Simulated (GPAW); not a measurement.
## Cl-GeGe-Cl chair monolayer: dipole along the normal against field, fitted and tested on a withheld row

System: Cl-GeGe-Cl chair monolayer, 2 Cl and 2 Ge in the cell. Cell as run: a = 4.227, b = 4.227, c = 21.061 Å, angles 90.0, 90.0, 120.0°, 4 atoms. From the study “Screening of a field by Cl-GeGe-Cl chair monolayer”.

Method: GPAW, PAW setups; layer in a repeated cell with vacuum, relaxation of atoms and in-plane cell; induced dipole against applied field (GPAW 26.7.0). Settings shared by all rows: cutoff 400 eV. A level lies at the Fermi level, so the layer came out without a gap at this level of theory, however far the next level lies. The layer's cell and atoms come from the relaxation; spin-orbit coupling and temperature are left out.

Results; the value marked ? is withheld:

| field (V/Å) | dipole along the normal (e·Å) |
| --- | --- |
| -0.2 | -0.0974 |
| -0.1 | -0.0487 |
| -0.05 | -0.0243 |
| 0 | 0.0016 |
| 0.05 | 0.0243 |
| 0.1 | 0.0487 |
| 0.2 | ? |
| 0.3 | 0.1460 |

Q: Fit the rows given and predict the dipole along the normal at field = 0.2 V/Å.

**Law.** In a weak field the induced dipole is proportional to the field, so the points should lie on a straight line whose intercept is the permanent dipole. In symbols, p = c0 + c1 F, with dipole along the normal in e·Å.

**Fit.** Least squares on 7 rows: the means are 0.0142857 for F and 0.00717143 for the value; the sums about the means are Sxx = 0.153571 and Sxy = 0.0747329. So c1 = Sxy/Sxx = 0.486633 and c0 = 0.00717143 − c1 × 0.0142857 = 2.1953e-4.

| field (V/Å) | computed | fit | computed − fit |
| --- | --- | --- | --- |
| -0.2 | -0.0974 | -0.09711 | -0.00029 |
| -0.1 | -0.0487 | -0.04844 | -0.00026 |
| -0.05 | -0.0243 | -0.02411 | -0.00019 |
| 0 | 0.0016 | 0.00022 | 0.00138 |
| 0.05 | 0.0243 | 0.02455 | -0.00025 |
| 0.1 | 0.0487 | 0.04888 | -0.00018 |
| 0.3 | 0.1460 | 0.14621 | -0.00021 |

The slope, 0.487 e Å²/V, is the response of the cell; times 14.40 eV Å it is a polarisability volume α of 7.01 Å³. Over the cell's area of 15.47 Å², 4πα/A = 5.69 Å, which in a slab model is d (1 − 1/ε).

**Prediction.** At field = 0.2 V/Å the law predicts 0.09755 e·Å. The computed value is 0.0974 e·Å, 0.00015 below the prediction (0.1 % of it). The row lies between fitted rows, so this is an interpolation. The miss is smaller than the rms residual of the fit, 0.00056.

Measured cost of this study's runs, whether or not they are used above (GPAW, whole script, PBE, GeCl, 4 atoms, k-mesh 9×9, cutoff 400 eV): 8 runs, 16 to 45 s each, on 1 thread of Intel Xeon Platinum 8488C (Sapphire Rapids), shared host.

[Hosts, paths, dates, database ids (printed as entryN), source tags and the programs' standing remarks are cut or masked in the printed files.]
